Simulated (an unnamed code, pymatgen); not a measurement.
## What does TiMn look like in a diffractometer?

```cif
data_sample
_cell_length_a 2.84092
_cell_length_b 2.84092
_cell_length_c 4.29142
_cell_angle_alpha 90.0000
_cell_angle_beta 90.0000
_cell_angle_gamma 120.0000
_space_group_name_H-M_alt 'P 1'
_space_group_IT_number 1
loop_
_space_group_symop_operation_xyz
  'x,y,z'
loop_
_atom_site_label
_atom_site_type_symbol
_atom_site_fract_x
_atom_site_fract_y
_atom_site_fract_z
_atom_site_occupancy
  Mn1 Mn 0.333333 0.666667 0.000000 1
  Ti1 Ti 0.000000 0.000000 0.500000 1
```

A made-up structure: cell and coordinates come from a PBE relaxation of a made-up starting structure.

Predict the lines for X-rays of λ = 0.7749 Å, 1° to 50° (lines of intensity 0.1 or more), with no thermal factor.

```
2θ (°)   d (Å)      I     hkl
10.360  4.2914    0.9     001
18.121  2.4603   25.7     100
20.806  2.1457   22.5     002
20.917  2.1344  100.0     101
27.725  1.6171   14.1     102
31.658  1.4205   17.7  2 -1 0
33.395  1.3485    0.2  2 -1 1
36.517  1.2366   16.1     103
36.717  1.2302    2.7     200
38.188  1.1844   18.2  2 -1 2
38.252  1.1825   13.6     201
42.340  1.0729    2.0     004
42.575  1.0672    3.1     202
46.405  0.9834    2.2     104
49.090  0.9327    5.1     203
49.247  0.9299    1.7  3 -1 0
```

The strongest lines are 101 at 20.92°, 100 at 18.12° and 002 at 20.81°. Calculated with pymatgen: kinematic powder X-ray diffraction, neutral independent atoms without anomalous dispersion, Lorentz-polarisation factor of an unpolarised beam without monochromator.

Intensity goes as |F|² × multiplicity × Lorentz-polarisation factor, with F = Σ f exp(−B s²) × Σ exp 2πi(hx + ky + lz) over the elements, s = sin θ/λ (f in electrons):

| hkl | s (Å⁻¹) | Mn: f·T × phase sum | Ti: f·T × phase sum | abs F | m | LP | I |
| --- | --- | --- | --- | --- | --- | --- | --- |
| 101 | 0.234 | 17.86 × (-0.50+0.87i) | 14.99 × (-1.00) | 28.5 | 12 | 57.8 | 100.0 |
| 2 -1 0 | 0.352 | 14.31 × (1.00) | 11.96 × (1.00) | 26.3 | 6 | 24.1 | 17.7 |
| 102 | 0.309 | 15.50 × (-0.50+0.87i) | 12.95 × (1.00) | 14.4 | 12 | 32.0 | 14.1 |

For 101, |F| is 87 % of what all atoms in phase would give; for 102 it is 51 %.

Run times and hardware (TiMn), all on 4 threads of Intel Xeon 6975P-C (Granite Rapids), shared host:

| program | run | level | atoms | k-mesh | cutoff | wall time |
| --- | --- | --- | --- | --- | --- | --- |
| pymatgen | X-ray powder pattern | – | – | – | – | 0.9 s |
| unnamed code | cell relaxation | PBE, spin-polarised | 2 | 11×11×6 | 420 eV | 8.7 s |

[Logs are printed without paths, hosts, clocks, repeated set-up lines and the standing remarks that a program may print on its own settings, such as how far it seeks lower states.]

[A formula made up here can match a known compound.]
